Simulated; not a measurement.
# How the conductance of TiC/MgO/NbB2 changes with thickness, part 6 of 6

Aim: the conductance of TiC/MgO/NbB2 junctions as the barrier thickens. The lower electrode is TiC rock salt(111), the upper one NbB2 AlB2(0001); the barrier is MgO rock salt(111) (Mg and Mg faces). In the first transport cell, after relaxation, the nearest pair of electrode and barrier is Ti–Mg at 3.23 Å, at a slant, at the lower face and Nb–Mg at 3.15 Å, at a slant, at the upper one. All share a net of side 3.062 Å, which strains the lower electrode by +0.0 %, the upper one by -1.5 % and the barrier by +1.9 %, against typed lattice constants near PBE's. The first steps treat the bulk electrodes alone.

PBE DFT, plane waves, PAW files (the session's first sound run).

So far. Step 10 (Conductance, atomic planes in the barrier 13, gap …): G = 2.2e8 S/m² (1/G = 4471 Ω µm²), 0.22 times the step before of this kind. Apart from band edges and resonances, the largest error estimate is 28 %, from the mesh across the current. For edges and narrow resonances that could lie between the energies solved the program puts 238 %, while dropping every other energy moves G by 14 %.

## (13) The same cell, other settings, 44 atoms

This step: PBE DFT, plane waves, PAW files; ballistic transmission by layer matching between semi-infinite leads; changed: output.transmission.kmesh = [9, 9], output.transmission.leads = null.

System of this step: TiC/MgO/NbB2. The cell holds 44 atoms: 8 Ti, 7 C, 4 Mg, 3 O, 8 Nb and 14 B. Its edges and angles: a = 3.062 Å, b = 3.062 Å, c = 67.458 Å, α = 90.0°, β = 90.0°, γ = 120.0°. Regions: left electrode, 15 atoms (8 Ti and 7 C); barrier, 7 atoms (4 Mg and 3 O); right electrode, 22 atoms (8 Nb and 14 B). Vacuum lies along c.

This run repeats an earlier one, its twin (the spectrum run, 7 atomic planes between the electrodes), with two settings changed (output.transmission.kmesh, output.transmission.leads; files written aside). It is meant to test whether the mesh across the current is converged and whether the program finds a usable lead, or takes the one named. Where the input is shown as a difference, that is against the step before, not the twin.

The input, input.yaml:

```yaml
crystal:
  lattice:
    - [3.062, 0.0, 0.0]
    - [-1.531, 2.6517697864, 0.0]
    - [0.0, 0.0, 67.4576695466]
  atoms:
    - { symbol: Ti, position: [0.33333333, 0.66666667, 0.103768779] }
    - { symbol: C, position: [0.66666667, 0.33333333, 0.1223189245] }
    - { symbol: Ti, position: [0.0, 0.0, 0.1408690701] }
    - { symbol: C, position: [0.33333333, 0.66666667, 0.1594192157] }
    - { symbol: Ti, position: [0.66666667, 0.33333333, 0.1779693612] }
    - { symbol: C, position: [0.0, 0.0, 0.1965195068] }
    - { symbol: Ti, position: [0.33333333, 0.66666667, 0.2150696524] }
    - { symbol: C, position: [0.66666667, 0.33333333, 0.233619798] }
    - { symbol: Ti, position: [0.0, 0.0, 0.2521699435] }
    - { symbol: C, position: [0.33333333, 0.66666667, 0.2707200891] }
    - { symbol: Ti, position: [0.66666667, 0.33333333, 0.2892702347] }
    - { symbol: C, position: [0.0, 0.0, 0.3078203802] }
    - { symbol: Ti, position: [0.33333333, 0.66666667, 0.3263705258] }
    - { symbol: C, position: [0.66666667, 0.33333333, 0.3449206714] }
    - { symbol: Ti, position: [0.0, 0.0, 0.359105826] }
    - { symbol: Mg, position: [0.33333333, 0.66666667, 0.3992257329] }
    - { symbol: O, position: [0.66666667, 0.33333333, 0.4177790943] }
    - { symbol: Mg, position: [0.0, 0.0, 0.4359594126] }
    - { symbol: O, position: [0.33333333, 0.66666667, 0.4539284241] }
    - { symbol: Mg, position: [0.66666667, 0.33333333, 0.472158727] }
    - { symbol: O, position: [0.0, 0.0, 0.4900733008] }
    - { symbol: Mg, position: [0.33333333, 0.66666667, 0.5088628879] }
    - { symbol: Nb, position: [0.66666667, 0.33333333, 0.5475583754] }
    - { symbol: B, position: [0.0, 0.0, 0.5708852929] }
    - { symbol: B, position: [0.33333333, 0.66666667, 0.5708852929] }
    - { symbol: Nb, position: [0.66666667, 0.33333333, 0.5959119028] }
    - { symbol: B, position: [0.0, 0.0, 0.6209385126] }
    - { symbol: B, position: [0.33333333, 0.66666667, 0.6209385126] }
    - { symbol: Nb, position: [0.66666667, 0.33333333, 0.6459651225] }
    - { symbol: B, position: [0.0, 0.0, 0.6709917323] }
    - { symbol: B, position: [0.33333333, 0.66666667, 0.6709917323] }
    - { symbol: Nb, position: [0.66666667, 0.33333333, 0.6960183422] }
    - { symbol: B, position: [0.0, 0.0, 0.721044952] }
    - { symbol: B, position: [0.33333333, 0.66666667, 0.721044952] }
    - { symbol: Nb, position: [0.66666667, 0.33333333, 0.7460715619] }
    - { symbol: B, position: [0.0, 0.0, 0.7710981718] }
    - { symbol: B, position: [0.33333333, 0.66666667, 0.7710981718] }
    - { symbol: Nb, position: [0.66666667, 0.33333333, 0.7961247816] }
    - { symbol: B, position: [0.0, 0.0, 0.8211513915] }
    - { symbol: B, position: [0.33333333, 0.66666667, 0.8211513915] }
    - { symbol: Nb, position: [0.66666667, 0.33333333, 0.8461780013] }
    - { symbol: B, position: [0.0, 0.0, 0.8712046112] }
    - { symbol: B, position: [0.33333333, 0.66666667, 0.8712046112] }
    - { symbol: Nb, position: [0.66666667, 0.33333333, 0.896231221] }
kpoints:
  mp_grid: { grid: [12, 12, 1] }
scf:
  occupations: { method: fermi_dirac, width: 0.1 }
  max_iter: 150
hamiltonian:
  xc: pbe
output:
  transmission: { kmesh: [9, 9], e_range: [-4, 2], de: 0.1 }
  dos: { projected: true, e_range: [-6, 5], de: 0.05 }
  write_potential: true
  write_density: true
  volumetric_format: npy
```

Command:

```sh
$ dft run input.yaml --threads 4 --pin off --max-ram 18432MiB --backend cpu --events-out ev --progress --plain --runs-dir out
```

Numbers of over 12 decimals in the logs are rounded to 6 here.

What it wrote:

```text
[...]
Crystal: 44 atoms, lattice volume = 547.737 Å³
Basis set: ecut = 420 eV, 10641 PW (Γ)
Bands: 208, of which v1, the nominal top of the filled ones, is band 164 counted from 1 (163 counted from 0)
Symmetry: 6 space group operations
[...]
k-points: 19 of 144 (time reversal used)
[...]
SCF iter   1: F=—  HF=-69785.672585 eV  |F-HF|=—  |Δ(HF+E_count)|=         —  Δρ=1.47e-2  dr2=1.84e2  ethr=1.77e-3  ⟨swp⟩=9.4  Hψ=20908  notcnv=0  defer=20
[...]
SCF iter  12: F=-69785.285260 eV  HF=-69785.285260 eV  |F-HF|=9.91e-9  |Δ(HF+E_count)|=   1.18e-8  Δρ=1.27e-6  dr2=1.73e-8  ethr=3.05e-11  ⟨swp⟩=2.5  Hψ=7193  notcnv=0
SCF 1 converged in 12 iterations: F = -69785.285260 eV  dr2 = 1.73e-8
[...]
transmission: 186 of 1860 steps passed
transmission: 372 of 1860 steps passed
[...]
transmission: 1860 of 1860 steps passed
[...]
SCF converged after 12 iterations
Free energy (F): -69785.285260 eV
[...]
Internal energy: -69784.719595 eV  (E = F + TS)
E sigma→0 (E₀):  -69785.002427 eV
Entropy (-TS):   -0.565665 eV (-12.856 meV/atom)
Fermi energy:    11.994333 eV
[...]
--- Band table (eV; the first three rows and the last of 19) ---
  k-point 0: bands = [... 160 lower, 11.5834, 11.5886, 11.5886, 11.6117, 11.6117, 11.6219, 11.6254, 12.0399, ... 40 higher]
  k-point 1: bands = [... 160 lower, 11.5703, 11.6479, 11.6554, 11.7645, 11.8051, 11.8487, 11.8949, 11.9722, ... 40 higher]
  k-point 2: bands = [... 160 lower, 11.6253, 11.6561, 11.6651, 11.6948, 11.8362, 11.8484, 11.9017, 11.9838, ... 40 higher]
  k-point 18: bands = [... 160 lower, 11.9351, 12.2110, 12.2122, 12.3033, 12.3041, 12.6750, 12.7275, 12.7297, ... 40 higher]
--- Transmission ---
  basis      : 73 plane waves across, 106 finite elements along
  points     : 12, standing for a mesh of 9 x 9
[...]
channels       : 4.074074e-1 a spin
[...]
slowest decay  : 0.1116 /Å at (0.4444, 0.1111)
[...]
channels       : 1.320988e0 a spin
[...]
slowest decay  : 0.0355 /Å at (0.3333, 0.3333)
  junction   : crystal 0 to crystal 1, 17.11 to 46.68 Å
    transmission   : 1.661787e-5 a spin
[...]
junction   : crystal 0 to crystal 0, 17.11 to 82.06 Å
    transmission   : 7.340965e-13 a spin
[...]
junction   : crystal 1 to crystal 0, 50.06 to 82.06 Å
    transmission   : 3.550215e-9 a spin
[...]
junction   : crystal 1 to crystal 1, 50.06 to 114.14 Å
    transmission   : 2.377608e-13 a spin
[...]
```

It took 3.5 min on 4 threads of Arm Neoverse V2, shared host; peak memory 4 GiB; 14 min of CPU time.

Residual by cycle:

cycle, log10 residual and a bar from the least value:
```
        1        2.3 ##############################
        2        0.4 ########################
        3       -1.3 ###################
        4       -2.5 ################
        5       -2.9 ##############
        6       -3.4 #############
        7       -3.9 ###########
        8       -4.8 #########
        9       -5.8 ######
       10       -6.6 ####
       11       -7.0 ##
       12       -7.8
```

The run finished with changed settings (output.transmission.kmesh = [9, 9] and output.transmission.leads = null); it serves as a test.

The transmission at the Fermi level, both spins, is 3.3e-5 against 2.7e-5 in the twin: a change of +25 %.

The two runs compared:

| quantity | this run | sound run | difference |
| --- | --- | --- | --- |
| transmission at the Fermi level (a spin, zone mean) | 1.662e-5 | 1.335e-5 | 3.3e-6 |
| channels of the lower lead | 0.40741 | 0.29167 | 0.116 |
| channels of the upper lead | 1.3210 | 1.4097 | -0.0887 |

One result that differs is the channels of the lower lead, 0.407 against 0.292.

## (14) A check of the settings, 42 atoms

This step: PBE DFT, plane waves, PAW files; ballistic transmission by layer matching between semi-infinite leads; changed: output.transmission.leads = null.

System of this step: TiC/MgO/NbB2. The cell holds 42 atoms: 8 Ti, 7 C, 3 Mg, 2 O, 8 Nb and 14 B. Its edges and angles: a = 3.062 Å, b = 3.062 Å, c = 65.016 Å, α = 90.0°, β = 90.0°, γ = 120.0°. Regions: left electrode, 15 atoms (8 Ti and 7 C); barrier, 5 atoms (3 Mg and 2 O); right electrode, 22 atoms (8 Nb and 14 B). Vacuum lies along c.

It is meant to test whether the program finds a usable lead, or takes the one named. Where the input is shown as a difference, that is against the step before, not the twin.

The input, input.yaml:

```yaml
crystal:
  lattice:
    - [3.062, 0.0, 0.0]
    - [-1.531, 2.6517697864, 0.0]
    - [0.0, 0.0, 65.0157481581]
  atoms:
    - { symbol: Ti, position: [0.33333333, 0.66666667, 0.1076662224] }
    - { symbol: C, position: [0.66666667, 0.33333333, 0.1269130914] }
    - { symbol: Ti, position: [0.0, 0.0, 0.1461599605] }
    - { symbol: C, position: [0.33333333, 0.66666667, 0.1654068295] }
    - { symbol: Ti, position: [0.66666667, 0.33333333, 0.1846536985] }
    - { symbol: C, position: [0.0, 0.0, 0.2039005676] }
    - { symbol: Ti, position: [0.33333333, 0.66666667, 0.2231474366] }
    - { symbol: C, position: [0.66666667, 0.33333333, 0.2423943056] }
    - { symbol: Ti, position: [0.0, 0.0, 0.2616411747] }
    - { symbol: C, position: [0.33333333, 0.66666667, 0.2808880437] }
    - { symbol: Ti, position: [0.66666667, 0.33333333, 0.3001349127] }
    - { symbol: C, position: [0.0, 0.0, 0.3193817818] }
    - { symbol: Ti, position: [0.33333333, 0.66666667, 0.3386286508] }
    - { symbol: C, position: [0.66666667, 0.33333333, 0.3578755198] }
    - { symbol: Ti, position: [0.0, 0.0, 0.3725934535] }
    - { symbol: Mg, position: [0.33333333, 0.66666667, 0.4142202209] }
    - { symbol: O, position: [0.66666667, 0.33333333, 0.4334704266] }
    - { symbol: Mg, position: [0.0, 0.0, 0.452333578] }
    - { symbol: O, position: [0.33333333, 0.66666667, 0.4709210039] }
    - { symbol: Mg, position: [0.66666667, 0.33333333, 0.4904163076] }
    - { symbol: Nb, position: [0.0, 0.0, 0.5305651559] }
    - { symbol: B, position: [0.33333333, 0.66666667, 0.5547682073] }
    - { symbol: B, position: [0.66666667, 0.33333333, 0.5547682073] }
    - { symbol: Nb, position: [0.0, 0.0, 0.5807347896] }
    - { symbol: B, position: [0.33333333, 0.66666667, 0.6067013719] }
    - { symbol: B, position: [0.66666667, 0.33333333, 0.6067013719] }
    - { symbol: Nb, position: [0.0, 0.0, 0.6326679543] }
    - { symbol: B, position: [0.33333333, 0.66666667, 0.6586345366] }
    - { symbol: B, position: [0.66666667, 0.33333333, 0.6586345366] }
    - { symbol: Nb, position: [0.0, 0.0, 0.6846011189] }
    - { symbol: B, position: [0.33333333, 0.66666667, 0.7105677013] }
    - { symbol: B, position: [0.66666667, 0.33333333, 0.7105677013] }
    - { symbol: Nb, position: [0.0, 0.0, 0.7365342836] }
    - { symbol: B, position: [0.33333333, 0.66666667, 0.7625008659] }
    - { symbol: B, position: [0.66666667, 0.33333333, 0.7625008659] }
    - { symbol: Nb, position: [0.0, 0.0, 0.7884674483] }
    - { symbol: B, position: [0.33333333, 0.66666667, 0.8144340306] }
    - { symbol: B, position: [0.66666667, 0.33333333, 0.8144340306] }
    - { symbol: Nb, position: [0.0, 0.0, 0.8404006129] }
    - { symbol: B, position: [0.33333333, 0.66666667, 0.8663671953] }
    - { symbol: B, position: [0.66666667, 0.33333333, 0.8663671953] }
    - { symbol: Nb, position: [0.0, 0.0, 0.8923337776] }
kpoints:
  mp_grid: { grid: [12, 12, 1] }
scf:
  occupations: { method: fermi_dirac, width: 0.1 }
  max_iter: 150
hamiltonian:
  xc: pbe
output:
  transmission: { kmesh: [30, 30], e_range: [-0.26, 0.27], de: 0.0375 }
```

What it wrote:

```text
[...]
Crystal: 42 atoms, lattice volume = 527.910 Å³
Basis set: ecut = 420 eV, 10249 PW (Γ)
Bands: 198, of which v1, the nominal top of the filled ones, is band 156 counted from 1 (155 counted from 0)
Symmetry: 6 space group operations
[...]
k-points: 19 of 144 (time reversal used)
[...]
SCF iter   1: F=—  HF=-67291.556149 eV  |F-HF|=—  |Δ(HF+E_count)|=         —  Δρ=1.50e-2  dr2=1.70e2  ethr=1.77e-3  ⟨swp⟩=10.0  Hψ=19888  notcnv=0  defer=11
[...]
SCF iter  11: F=-67291.162153 eV  HF=-67291.162153 eV  |F-HF|=2.94e-8  |Δ(HF+E_count)|=   4.22e-8  Δρ=1.72e-6  dr2=5.17e-8  ethr=3.21e-11  ⟨swp⟩=2.8  Hψ=7121  notcnv=0
SCF 1 converged in 11 iterations: F = -67291.162153 eV  dr2 = 5.17e-8
[...]
transmission: 1247 of 12467 steps passed
transmission: 2494 of 12467 steps passed
[...]
transmission: 12467 of 12467 steps passed
SCF converged after 11 iterations
Free energy (F): -67291.162153 eV
[...]
Internal energy: -67290.596765 eV  (E = F + TS)
E sigma→0 (E₀):  -67290.879459 eV
Entropy (-TS):   -0.565388 eV (-13.462 meV/atom)
Fermi energy:    12.038271 eV
[...]
--- Band table (eV; the first three rows and the last of 19) ---
  k-point 0: bands = [... 152 lower, 11.6274, 11.6326, 11.6326, 11.6557, 11.6557, 11.6660, 11.6694, 12.0839, ... 38 higher]
  k-point 1: bands = [... 152 lower, 11.6142, 11.6922, 11.6994, 11.8085, 11.8490, 11.8930, 11.9389, 12.0164, ... 38 higher]
  k-point 2: bands = [... 152 lower, 11.6693, 11.6999, 11.7090, 11.7391, 11.8801, 11.8924, 11.9456, 12.0279, ... 38 higher]
  k-point 18: bands = [... 152 lower, 11.9791, 12.2549, 12.2562, 12.3473, 12.3504, 12.7148, 12.7715, 12.7736, ... 38 higher]
--- Transmission ---
  basis      : 73 plane waves across, 96 finite elements along
  points     : 91, standing for a mesh of 30 x 30
[...]
filled         : 52.1 meV under the level at which it is neutral
    channels       : 3.166667e-1 a spin
[...]
slowest decay  : 0.0240 /Å at (0.4333, 0.0333)
[...]
filled         : 5.7 meV under the level at which it is neutral
    channels       : 1.358889e0 a spin
[...]
slowest decay  : 0.0132 /Å at (0.2667, 0.0000)
  junction   : crystal 0 to crystal 1, 16.92 to 44.24 Å
    transmission   : 1.373473e-4 a spin
[...]
resistance     : 7.5008e0 Ω µm² beyond half of each lead's own
  junction   : crystal 0 to crystal 0, 16.92 to 79.43 Å
    transmission   : 1.743918e-12 a spin
[...]
junction   : crystal 1 to crystal 0, 47.62 to 79.43 Å
    transmission   : 4.577219e-9 a spin
[...]
resistance     : 2.0417e5 Ω µm² beyond half of each lead's own
  junction   : crystal 1 to crystal 1, 47.62 to 109.26 Å
    transmission   : 9.248044e-12 a spin
[...]
```

It took 9.6 min on 4 threads; peak memory 3.2 GiB; 27 min of CPU time.

This number moved little. The conductance is 1.3e11 S/m² against 1.3e11 S/m² in the twin: no change within 1 %, at 2.4 times the CPU time.

Side by side:

| quantity | this run | sound run | difference |
| --- | --- | --- | --- |
| junction conductance (S/m²) | 1.333e11 | 1.345e11 | -1.2e9 |
| resistance-area product beyond the leads (Ω um²) | 7.5008 | 7.4335 | 0.0673 |

## (15) Results

- 1/G at 10.3 Å gap: 7.44 Ω um²
- 1/G at 20.0 Å gap: 4471 Ω um²
- decay constant β: 0.65 Å⁻¹

**Reading.** A fit of ln G against d gives β = 0.65 Å⁻¹, and step by step the slopes are 0.72, 0.65, 0.63 and 0.62 Å⁻¹. They agree within a fifth, so G falls as one exponential, by a factor of ten every 3.5 Å. At the Fermi level the layers of the barrier in the wide-window run (7 planes) hold from 0.0014 to 0.090 states an eV and atom. A semilocal functional narrows gaps, which tends to make the decay too slow. For band edges and narrow resonances between the energies solved the program's estimate reaches 238 %, so such features can't be ruled out. The program's largest other error estimate on these conductances is 38 %, from the mesh across the current, in the run that gave 2.3e10 S/m². No spin-orbit coupling, phonons, disorder or image charges enter; the interfaces are ordered, one cell wide and lattice-matched by strain. Semilocal gaps are too small, which can bring a band edge of the barrier nearer to the Fermi level than it is.

[Logs are printed without paths, hosts, clocks, repeated set-up lines and the standing remarks that a program may print on its own settings, such as how far it seeks lower states.]

[Hosts, paths, dates, database ids (printed as entryN), source tags and the programs' standing remarks are cut or masked in the printed files.]
